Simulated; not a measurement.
# Simulated STM of Pt(110)-(1x3)-Fe surface alloy

What would an STM show on Pt(110)-(1x3)-Fe surface alloy at several biases?

Program: an electronic-structure code. Level of theory: plane-wave DFT, PBE, built-in PAW, in the first sound run; inputs show where later runs differ. Results are calculated unless marked as measured.

## 1. The structure

The cell holds 15 atoms: 14 Pt and 1 Fe. Its edges and angles: a = 11.760 Å, b = 2.772 Å, c = 22.844 Å, α = 90.0°, β = 90.0°, γ = 90.0°. Vacuum lies along c.

## 2. Relaxing the slab

The structure is relaxed first, because levels and dipoles at a surface follow the positions of the outer atoms.

Input file input.yaml:

```yaml
crystal:
  lattice:
    - [11.76, 0.0, 0.0]
    - [0.0, 2.7718585823, 0.0]
    - [0.0, 0.0, 22.8437171645]
  atoms:
    - { symbol: Pt, position: [0.0, 0.0, 0.3720935581] }
    - { symbol: Pt, position: [0.33333333, 0.0, 0.3720935581] }
    - { symbol: Pt, position: [0.66666667, 0.0, 0.3720935581] }
    - { symbol: Pt, position: [0.16666667, 0.5, 0.4327636006] }
    - { symbol: Pt, position: [0.5, 0.5, 0.4327636006] }
    - { symbol: Pt, position: [0.83333333, 0.5, 0.4327636006] }
    - { symbol: Pt, position: [0.0, 0.0, 0.4934336431] }
    - { symbol: Pt, position: [0.33333333, 0.0, 0.4934336431] }
    - { symbol: Pt, position: [0.66666667, 0.0, 0.4934336431] }
    - { symbol: Pt, position: [0.16666667, 0.5, 0.5541036856] }
    - { symbol: Pt, position: [0.5, 0.5, 0.5541036856] }
    - { symbol: Pt, position: [0.83333333, 0.5, 0.5541036856] }
    - { symbol: Pt, position: [0.0, 0.0, 0.6147737281] }
    - { symbol: Pt, position: [0.33333333, 0.0, 0.6147737281] }
    - { symbol: Fe, position: [0.66666667, 0.0, 0.6279064419], spin: 3.0 }
magnetization:
  spin_polarized: true
kpoints:
  mp_grid: { grid: [3, 10, 1] }
hamiltonian:
  xc: pbe
scf:
  occupations: { method: fermi_dirac, width: 0.1 }
  convergence: { dr2_threshold: 1.0e-08 }
efield:
  axis: 3
  dipole_correction: true
  ramp_position: 0.97
  ramp_width: 0.06
relax:
  f_tol: 0.015
  max_steps: 90
  constraints: [{ sites: [0, 1, 2, 3, 4, 5] }]
output:
  write_potential: true
  write_density: true
  volumetric_format: npy
```

The run is started by

```
$ dft run input.yaml --threads 4 --pin off --max-ram 12288MiB --backend cpu --events-out ev --progress --plain --runs-dir out
```

Numbers of over 12 decimals in the logs are rounded to 6 here.

What it wrote:

```text
Engine: dft, aarch64-unknown-linux-gnu
Pseudopotentials: kind: paw
Pseudopotential: Pt, paw, valence charge 18, recommended cutoff 420 eV (normal), Pt.paw
Pseudopotential: Fe, paw, valence charge 16, recommended cutoff 420 eV (normal), Fe.paw
Functional definition: PBE
  parameter kappa = 0.804
  parameter beta = 0.066725
  exchange = pbe_x(kappa = kappa, mu = beta*pi^2/3)
  correlation = pbe_c(beta = beta)
Crystal: 15 atoms, lattice volume = 744.638 Å³
Basis set: ecut = 420 eV, 14599 PW (Γ), exchange–correlation on 160×40×320 points (8 copies of the dense FFT grid, shifted against one another)
Bands: 163, of which v1, the nominal top of the filled ones, is band 134 counted from 1 (133 counted from 0)
Symmetry: 4 space group operations
k-points: 12 of 30
Non-local potential: Pt, projectors of the file, l = 0: 3, l = 1: 2, l = 2: 2, l = 3: 1
Non-local potential: Fe, projectors of the file, l = 0: 3, l = 1: 2, l = 2: 3, l = 3: 1
PAW form: soft (Blöchl's): semilocal exchange-correlation on the pseudo side does not see the compensation charge
PAW one-centre angular grid: Pt, 590 points (default); XC on 64 Gauss nodes
PAW one-centre angular grid: Fe, 590 points (default); XC on 64 Gauss nodes
Initial density: superposition of atomic densities (neutral atoms: chi_scale 0, normalization atom)
Starting moments: Σ|m| = 3 μB on 1 of 15 sites
Initial wavefunctions: pseudopotential atomic-orbital guess
Functional: x = pbe(κ = 0.804, μ = 0.219515), c = pbe(β = 0.066725)
SCF iter   1: F=—  HF=-179798.788795 eV  |F-HF|=—  |Δ(HF+E_count)|=         —  Δρ=2.73e-2 (↑2.73e-2 ↓2.64e-2)  dr2=2.75e1  dr2_m=2.28e-1  M=3.376 μB ∫|m|=3.555 μB  β_m=1.00  ethr=3.10e-3  p=-0.000 e·Å  D=-1.79e-6 V/Å  ΔV_dip=0.00 eV  dr2_dipole=7.42e-2  V_vac-E_F(+/−)=4.75/4.75 eV  ⟨swp⟩=7.5  Hψ=16219  notcnv=0  defer=114
Mixer restart at iter 1: flushing history
efield: sawtooth ramp at fractional position 0.9700 (set: `efield.ramp_position`, or a place that a band, a saddle search or an elastic batch's reference lends), width 0.0600; the density the first Hamiltonian is built on has a dipole p = -0.000 e·Å; the dipole correction subtracts the counter field D = -1.79e-6 V/Å, which shifts the + side's vacuum level by +0.00 eV against the − side's; the planar-averaged density in the ramp window peaks in size at 3.5e-6 e/Å³
preconditioner: auto → LDOS  [metal: Δε(μ)=0.005 eV  Ē_g=6.616 eV  σ=0.100 eV  W_gap=0.01  n_scr=126 (ndim 8)  ℏωp=16.6 eV  f_vac=0.616  D(μ)=25.19/eV (n_scr^D=170)]
spin=Collinear: LDOS preconditioning applied to the charge; magnetization (m = ρ↑ − ρ↓) channel mixes plain (no charge-response kernel on spin).
SCF iter   2: F=—  HF=-179795.252927 eV  |F-HF|=—  |Δ(HF+E_count)|=    3.54e0  Δρ=1.45e-2 (↑1.45e-2 ↓1.42e-2)  dr2=9.68e0  dr2_m=3.05e-2  M=3.604 μB ∫|m|=3.856 μB  β_m=0.43  ethr=3.10e-3  p=0.026 e·Å  D=6.21e-3 V/Å  ΔV_dip=-0.14 eV  dr2_dipole=3.29e-3  V_vac-E_F(+/−)=4.75/4.89 eV  ⟨swp⟩=2.0  Hψ=6659  notcnv=0  defer=234
density mixer auto → msr1: a metal under ldos (density of states about μ 2.40 of a free-electron gas's, 126 screened modes)
SCF iter   3: F=—  HF=-179794.529646 eV  |F-HF|=—  |Δ(HF+E_count)|=   7.23e-1  Δρ=4.62e-3 (↑4.62e-3 ↓4.56e-3)  dr2=1.38e0  dr2_m=8.50e-3  M=3.873 μB ∫|m|=4.192 μB  β_m=0.57  ethr=3.10e-3  p=0.066 e·Å  D=1.61e-2 V/Å  ΔV_dip=-0.37 eV  dr2_dipole=3.54e-2  V_vac-E_F(+/−)=4.77/5.14 eV  ⟨swp⟩=2.5  Hψ=5971  notcnv=0  defer=234
SCF iter   4: F=—  HF=-179794.626283 eV  |F-HF|=—  |Δ(HF+E_count)|=   9.66e-2  Δρ=1.90e-3 (↑1.82e-3 ↓1.90e-3)  dr2=3.86e-1  dr2_m=1.32e-3  M=3.954 μB ∫|m|=4.263 μB  β_m=0.60  ethr=5.16e-4  p=0.091 e·Å  D=2.22e-2 V/Å  ΔV_dip=-0.51 eV  dr2_dipole=1.44e-2  V_vac-E_F(+/−)=4.72/5.23 eV  ⟨swp⟩=2.2  Hψ=4862  notcnv=0  defer=266
SCF iter   5: F=—  HF=-179794.612977 eV  |F-HF|=—  |Δ(HF+E_count)|=   1.33e-2  Δρ=8.99e-4 (↑8.57e-4 ↓8.99e-4)  dr2=4.71e-2  dr2_m=4.82e-4  M=3.988 μB ∫|m|=4.286 μB  β_m=0.59  ethr=1.44e-4  p=0.111 e·Å  D=2.70e-2 V/Å  ΔV_dip=-0.62 eV  dr2_dipole=8.64e-4  V_vac-E_F(+/−)=4.70/5.32 eV  ⟨swp⟩=2.0  Hψ=5593  notcnv=0  defer=267
SCF iter   6: F=—  HF=-179794.615104 eV  |F-HF|=—  |Δ(HF+E_count)|=         —  Δρ=6.87e-4 (↑4.76e-4 ↓6.87e-4)  dr2=2.36e-2  dr2_m=1.12e-3  M=3.992 μB ∫|m|=4.283 μB  β_m=0.59  ethr=1.76e-5  p=0.115 e·Å  D=2.80e-2 V/Å  ΔV_dip=-0.64 eV  dr2_dipole=5.83e-4  V_vac-E_F(+/−)=4.69/5.33 eV  ⟨swp⟩=2.0  Hψ=5735  notcnv=0  defer=267
SCF iter   7: F=—  HF=-179794.614685 eV  |F-HF|=—  |Δ(HF+E_count)|=   4.19e-4  Δρ=3.19e-4 (↑2.69e-4 ↓3.19e-4)  dr2=8.76e-3  dr2_m=6.08e-5  M=4.015 μB ∫|m|=4.300 μB  β_m=0.63  ethr=8.80e-6  p=0.114 e·Å  D=2.78e-2 V/Å  ΔV_dip=-0.64 eV  dr2_dipole=1.49e-6  V_vac-E_F(+/−)=4.70/5.33 eV  ⟨swp⟩=1.3  Hψ=3945  notcnv=0  defer=267
SCF iter   8: F=—  HF=-179794.614609 eV  |F-HF|=—  |Δ(HF+E_count)|=   7.62e-5  Δρ=1.64e-4 (↑1.51e-4 ↓1.64e-4)  dr2=1.76e-3  dr2_m=2.70e-5  M=4.039 μB ∫|m|=4.318 μB  β_m=0.61  ethr=3.27e-6  p=0.116 e·Å  D=2.82e-2 V/Å  ΔV_dip=-0.64 eV  dr2_dipole=1.01e-5  V_vac-E_F(+/−)=4.70/5.35 eV  ⟨swp⟩=1.6  Hψ=4101  notcnv=0  defer=267
SCF iter   9: F=—  HF=-179794.614582 eV  |F-HF|=—  |Δ(HF+E_count)|=   2.71e-5  Δρ=8.22e-5 (↑7.61e-5 ↓8.22e-5)  dr2=2.09e-4  dr2_m=2.18e-5  M=4.060 μB ∫|m|=4.333 μB  β_m=0.73  ethr=6.58e-7  p=0.116 e·Å  D=2.82e-2 V/Å  ΔV_dip=-0.64 eV  dr2_dipole=1.75e-8  V_vac-E_F(+/−)=4.70/5.35 eV  ⟨swp⟩=2.0  Hψ=5547  notcnv=0  defer=267
SCF iter  10: F=—  HF=-179794.614620 eV  |F-HF|=—  |Δ(HF+E_count)|=   3.80e-5  Δρ=4.91e-5 (↑4.00e-5 ↓4.91e-5)  dr2=4.91e-5  dr2_m=7.36e-6  M=4.077 μB ∫|m|=4.345 μB  β_m=0.73  ethr=7.79e-8  p=0.116 e·Å  D=2.81e-2 V/Å  ΔV_dip=-0.64 eV  dr2_dipole=2.52e-7  V_vac-E_F(+/−)=4.71/5.35 eV  ⟨swp⟩=2.0  Hψ=6072  notcnv=0  defer=267
SCF iter  11: F=—  HF=-179794.614628 eV  |F-HF|=—  |Δ(HF+E_count)|=   8.53e-6  Δρ=3.24e-5 (↑3.24e-5 ↓3.22e-5)  dr2=2.05e-5  dr2_m=4.29e-6  M=4.088 μB ∫|m|=4.353 μB  β_m=0.71  ethr=1.83e-8  p=0.115 e·Å  D=2.80e-2 V/Å  ΔV_dip=-0.64 eV  dr2_dipole=3.93e-7  V_vac-E_F(+/−)=4.71/5.35 eV  ⟨swp⟩=2.0  Hψ=6916  notcnv=0  defer=267
SCF iter  12: F=—  HF=-179794.614633 eV  |F-HF|=—  |Δ(HF+E_count)|=   4.40e-6  Δρ=2.13e-5 (↑2.13e-5 ↓2.06e-5)  dr2=5.87e-6  dr2_m=2.44e-6  M=4.098 μB ∫|m|=4.361 μB  β_m=0.78  ethr=7.67e-9  p=0.115 e·Å  D=2.80e-2 V/Å  ΔV_dip=-0.64 eV  dr2_dipole=5.46e-11  V_vac-E_F(+/−)=4.71/5.35 eV  ⟨swp⟩=2.0  Hψ=6283  notcnv=0  defer=267
[...]
SCF iter   5: F=—  HF=-179795.987434 eV  |F-HF|=—  |Δ(HF+E_count)|=   6.41e-6  Δρ=1.42e-5 (↑1.42e-5 ↓1.04e-5)  dr2=8.57e-6  dr2_m=2.29e-7  M=4.465 μB ∫|m|=4.751 μB  β_m=0.56  ethr=7.71e-9  p=0.085 e·Å  D=2.07e-2 V/Å  ΔV_dip=-0.47 eV  dr2_dipole=2.22e-8  V_vac-E_F(+/−)=4.83/5.30 eV  ⟨swp⟩=2.7  Hψ=7279  notcnv=0  defer=273
SCF iter   6: F=—  HF=-179795.987433 eV  |F-HF|=—  |Δ(HF+E_count)|=   4.08e-7  Δρ=5.13e-6 (↑5.13e-6 ↓4.48e-6)  dr2=4.22e-7  dr2_m=6.56e-8  M=4.465 μB ∫|m|=4.751 μB  β_m=0.72  ethr=3.20e-9  p=0.085 e·Å  D=2.07e-2 V/Å  ΔV_dip=-0.47 eV  dr2_dipole=2.54e-11  V_vac-E_F(+/−)=4.83/5.30 eV  ⟨swp⟩=2.5  Hψ=6979  notcnv=0  defer=273
SCF iter   7: F=—  HF=-179795.987434 eV  |F-HF|=—  |Δ(HF+E_count)|=   6.05e-7  Δρ=2.47e-6 (↑2.07e-6 ↓2.47e-6)  dr2=1.91e-7  dr2_m=1.39e-8  M=4.465 μB ∫|m|=4.751 μB  β_m=0.70  ethr=1.58e-10  p=0.085 e·Å  D=2.07e-2 V/Å  ΔV_dip=-0.47 eV  dr2_dipole=1.13e-9  V_vac-E_F(+/−)=4.83/5.30 eV  ⟨swp⟩=3.0  Hψ=7986  notcnv=0  defer=273
SCF iter   8: F=—  HF=-179795.987434 eV  |F-HF|=—  |Δ(HF+E_count)|=   1.90e-7  Δρ=1.23e-6 (↑1.04e-6 ↓1.23e-6)  dr2=3.27e-8  dr2_m=4.07e-9  M=4.466 μB ∫|m|=4.751 μB  β_m=0.72  ethr=7.13e-11  p=0.085 e·Å  D=2.07e-2 V/Å  ΔV_dip=-0.47 eV  dr2_dipole=1.41e-9  V_vac-E_F(+/−)=4.83/5.30 eV  ⟨swp⟩=2.0  Hψ=5767  notcnv=0  defer=273
SCF iter   9: F=—  HF=-179795.987434 eV  |F-HF|=—  |Δ(HF+E_count)|=   4.69e-8  Δρ=6.71e-7 (↑6.71e-7 ↓6.53e-7)  dr2=1.31e-8  dr2_m=1.48e-9  M=4.466 μB ∫|m|=4.751 μB  β_m=0.65  ethr=1.22e-11  p=0.085 e·Å  D=2.07e-2 V/Å  ΔV_dip=-0.47 eV  dr2_dipole=5.98e-10  V_vac-E_F(+/−)=4.83/5.30 eV  ⟨swp⟩=2.5  Hψ=7274  notcnv=0  defer=273
SCF iter  10: F=—  HF=-179795.987434 eV  |F-HF|=—  |Δ(HF+E_count)|=   7.39e-9  Δρ=4.14e-7 (↑4.14e-7 ↓3.60e-7)  dr2=1.31e-9  dr2_m=8.55e-10  M=4.466 μB ∫|m|=4.752 μB  β_m=0.82  ethr=4.87e-12  p=0.085 e·Å  D=2.07e-2 V/Å  ΔV_dip=-0.47 eV  dr2_dipole=1.09e-10  V_vac-E_F(+/−)=4.83/5.30 eV  ⟨swp⟩=2.2  Hψ=6903  notcnv=0  defer=273
SCF iter  11: F=-179795.987434 eV  HF=-179795.987434 eV  |F-HF|=3.49e-9  |Δ(HF+E_count)|=   8.53e-9  Δρ=4.15e-7 (↑2.76e-7 ↓4.15e-7)  dr2=4.94e-9  dr2_m=4.66e-10  M=4.466 μB ∫|m|=4.752 μB  ethr=1.00e-12  p=0.085 e·Å  D=2.07e-2 V/Å  ΔV_dip=-0.47 eV  dr2_dipole=4.83e-10  V_vac-E_F(+/−)=4.83/5.30 eV  ⟨swp⟩=5.8  Hψ=24064  notcnv=0
SCF 5 converged in 11 iterations: F = -179795.987434 eV  dr2 = 4.94e-9
relax step   5: F+E_penalty+E_count = -179795.98743423 eV  Δ(F+E_penalty+E_count) = -4.712e-4 eV  max|allowed force component| = 5.643e-3 eV/Å  Δτ_max = 0.0159 Å  (11 SCF iters, accepted)
NSCF: frozen V_eff on 12 k-points
the band table was solved once a step of the walk had ended and its energy, with any forces and stress, was formed, with the checks that follow a solve (18429 applications of the Hamiltonian). They found nothing against the state; the energy, forces and stress were not computed again (output.eigenvalues in the input reference)
WARN: The output density's exchange-correlation potential varies sharply where the density is thin. Do not read a vacuum level from v_tot or v_xc, or from such a field of the output density. On a cell that repeats whose density bears no net charge and no dipole along the vacuum's axis use v_es (v_loc + v_h of the components); under efield.dipole_correction with no amplitude use v_es + v_field, which holds any externa [...]
SCF converged after 11 iterations
Magnetization: 4.4660 μB (136.2330 up, 131.7670 down)
Absolute magnetization: 4.7535 μB (∫|ρ↑−ρ↓|, with the PAW one-centre terms)
Spin contamination: 1.0325 ħ² per cell (⟨S²⟩ above its minimum at these occupations)
Per-site moments (μB) at R_I (Å): [(0.020735, 1.143392), (0.020735, 1.143392), (0.033450, 1.143392), (-0.033935, 1.143392), (0.040013, 1.143392), (0.040013, 1.143392), (0.027071, 1.120572), (0.027071, 1.120572), (0.186188, 1.065466), (0.030716, 1.114068), (0.250830, 1.043592), (0.250830, 1.043592), (0.091079, 1.106670), (0.091079, 1.106670), (3.189013, 1.043592)]
Free energy (F): -179795.987434 eV
Harris-Foulkes:  -179795.987434 eV  (|F-HF|=3.49e-9)
Internal energy: -179795.151236 eV  (E = F + TS)
E sigma→0 (E₀):  -179795.569335 eV
Entropy (-TS):   -0.836198 eV (-55.747 meV/atom)
Fermi energy:    3.348367 eV
Dipole field:    D = 0.020679 V/Å  (p = 0.085098 e·Å, saw-weighted, corrected)
Work function:   Φ+ = 4.8269 eV   Φ− = 5.2993 eV
Levels:          The Fermi level and band energies are counted from a zero that moves with the ramp; work functions are not
--- Per-component energies (eV) ---
  E_band       = -7199.994192
  E_kinetic    = 9256.251459
  E_local      = -392081.324053  (includes V_loc(G=0)·N_el)
  E_nonlocal   = 3029.262260
  E_hartree    = 190655.845546
  E_xc         = -3767.322092
  E_vxc        = -4369.751776  (∫ρ·V_xc dr)
  E_paw        = -133727.684674  (= ΣΔE_a)
  E_vpaw       = -4346.828188  (= ΣTr[D̂ρ^β])
  E_aug_tail   = 0.003610  (compensation charges beyond the density's cutoff)
  E_efield     = 0.000880  (sawtooth field / dipole correction)
  E_vefield    = 0.701030  (∫n·V_field dr)
  E_ewald      = 146839.815829
  E_smearing   = -0.836198  (= −TS)
  E_closure    = -0.000000  (closes the sum)
  Σ components = -179795.987434   (vs F -179795.987434, Δ=0.00e0)
--- Forces (eV/Å), atoms counted from 1 ---
  atom   1  Pt     0.03810023     0.00000000     0.72626206
  atom   2  Pt    -0.03810023     0.00000000     0.72626206
  atom   3  Pt     0.00000000     0.00000000     0.52196153
  atom   4  Pt     0.00000000     0.00000000    -0.92160922
  atom   5  Pt     0.21423882     0.00000000    -0.53452911
  atom   6  Pt    -0.21423882     0.00000000    -0.53452911
  atom   7  Pt     0.00042823     0.00000000    -0.00200279
  atom   8  Pt    -0.00042823     0.00000000    -0.00200279
  atom   9  Pt     0.00000000     0.00000000     0.00374372
  atom  10  Pt     0.00000000     0.00000000     0.00564254
  atom  11  Pt     0.00061952     0.00000000    -0.00211359
  atom  12  Pt    -0.00061952     0.00000000    -0.00211359
  atom  13  Pt     0.00275596     0.00000000     0.00486342
  atom  14  Pt    -0.00275596     0.00000000     0.00486342
  atom  15  Fe     0.00000000     0.00000000     0.00530081
  max |Σ_I F_I| component: 6.43e-7 eV/Å
--- Band table (eV; the first three rows and the last of 24) ---
  k-point 0 ↑: bands = [... 130 lower, 2.7845, 2.8615, 2.9740, 3.0758, 3.1624, 3.2068, 3.2619, 3.2758, ... 25 higher]
  k-point 1 ↑: bands = [... 130 lower, 2.6893, 2.7961, 2.8176, 2.8560, 3.0401, 3.1065, 3.1316, 3.1627, ... 25 higher]
  k-point 2 ↑: bands = [... 130 lower, 2.6989, 2.7087, 2.7513, 2.7551, 2.7897, 3.0192, 3.1436, 3.2397, ... 25 higher]
  k-point 11 ↓: bands = [... 130 lower, 3.6892, 3.9688, 4.0590, 4.1077, 4.3808, 4.6931, 5.0617, 5.3313, ... 25 higher]
--- Relaxed structure (5 steps of the walk, 5 accepted, 0 SCFs on fresh bases) ---
  F+E_penalty+E_count = -179795.98743423 eV   max|allowed force component| = 5.643e-3 eV/Å
  atoms:
    - { symbol: Pt, position: [1.6666666713405223e-9, 0.0, 0.372094] }
    - { symbol: Pt, position: [0.333333, 0.0, 0.372094] }
    - { symbol: Pt, position: [0.666667, 0.0, 0.372094] }
    - { symbol: Pt, position: [0.166667, 0.500000, 0.432764] }
    - { symbol: Pt, position: [0.500000, 0.500000, 0.432764] }
    - { symbol: Pt, position: [0.833333, 0.500000, 0.432764] }
    - { symbol: Pt, position: [-0.000678088, 0.0, 0.494468] }
    - { symbol: Pt, position: [0.334011, 0.0, 0.494468] }
    - { symbol: Pt, position: [0.666667, 0.0, 0.496724] }
    - { symbol: Pt, position: [0.166667, 0.500000, 0.561858] }
    - { symbol: Pt, position: [0.508421, 0.500000, 0.565659] }
    - { symbol: Pt, position: [0.824912, 0.500000, 0.565659] }
    - { symbol: Pt, position: [-0.00314935, 0.0, 0.613380] }
    - { symbol: Pt, position: [0.336483, 0.0, 0.613380] }
    - { symbol: Fe, position: [0.666667, 0.0, 0.609794] }
```

The job ended after 14 min (4 threads of Arm Neoverse V1, shared host; peak memory 3.5 GiB; 57 min of CPU time).

Relaxation path:

| step | energy less that of the first step (eV) | largest force component (eV/Å) |
| --- | --- | --- |
| 1 | 0.0000 | 2.1455 |
| 2 | -1.0275 | 1.5237 |
| 3 | -1.3521 | 0.3350 |
| 4 | -1.3723 | 0.0584 |
| 5 | -1.3728 | 0.0056 |

The run keeps the 4 symmetry operations that it works with, so distortions that break them were not tested.

The atoms that moved most (Å):

| atom | dx | dy | dz | length |
| --- | --- | --- | --- | --- |
| Fe15 | 0.000 | 0.000 | -0.414 | 0.414 |
| Pt11 | 0.099 | 0.000 | 0.264 | 0.282 |
| Pt12 | -0.099 | 0.000 | 0.264 | 0.282 |
| Pt10 | 0.000 | 0.000 | 0.177 | 0.177 |
| Pt9 | 0.000 | 0.000 | 0.075 | 0.075 |
| Pt14 | 0.037 | 0.000 | -0.032 | 0.049 |
| Pt13 | -0.037 | 0.000 | -0.032 | 0.049 |
| Pt8 | 0.008 | 0.000 | 0.024 | 0.025 |

This step gave:

* energy at zero smearing: -179795.5693 eV
* total moment: 4.466 μB
* work function, upper face: 4.827 eV
* work function, lower face: 5.299 eV
* dipole along the normal: 0.08510 e·Å
* step between the vacuum levels: -0.4724 eV

Site moment by atom:

| atom | site moment (μB) |
| --- | --- |
| Pt1 | 0.02 |
| Pt2 | 0.02 |
| Pt3 | 0.03 |
| Pt4 | -0.03 |
| Pt5 | 0.04 |
| Pt6 | 0.04 |
| Pt7 | 0.03 |
| Pt8 | 0.03 |
| Pt9 | 0.19 |
| Pt10 | 0.03 |
| Pt11 | 0.25 |
| Pt12 | 0.25 |
| Pt13 | 0.09 |
| Pt14 | 0.09 |
| Fe15 | 3.19 |

The relaxation took 5 steps and lowered the energy by 1.4 eV; the largest force on the free atoms ends at 0.0056 eV/Å.

The work function of the upper face is 4.83 eV.

(Part 1 of 3 ends here.)

[Logs are printed without paths, hosts, clocks, repeated set-up lines and the standing remarks that a program may print on its own settings, such as how far it seeks lower states.]

[Hosts, paths, dates, database ids (printed as entryN), source tags and the programs' standing remarks are cut or masked in the printed files.]
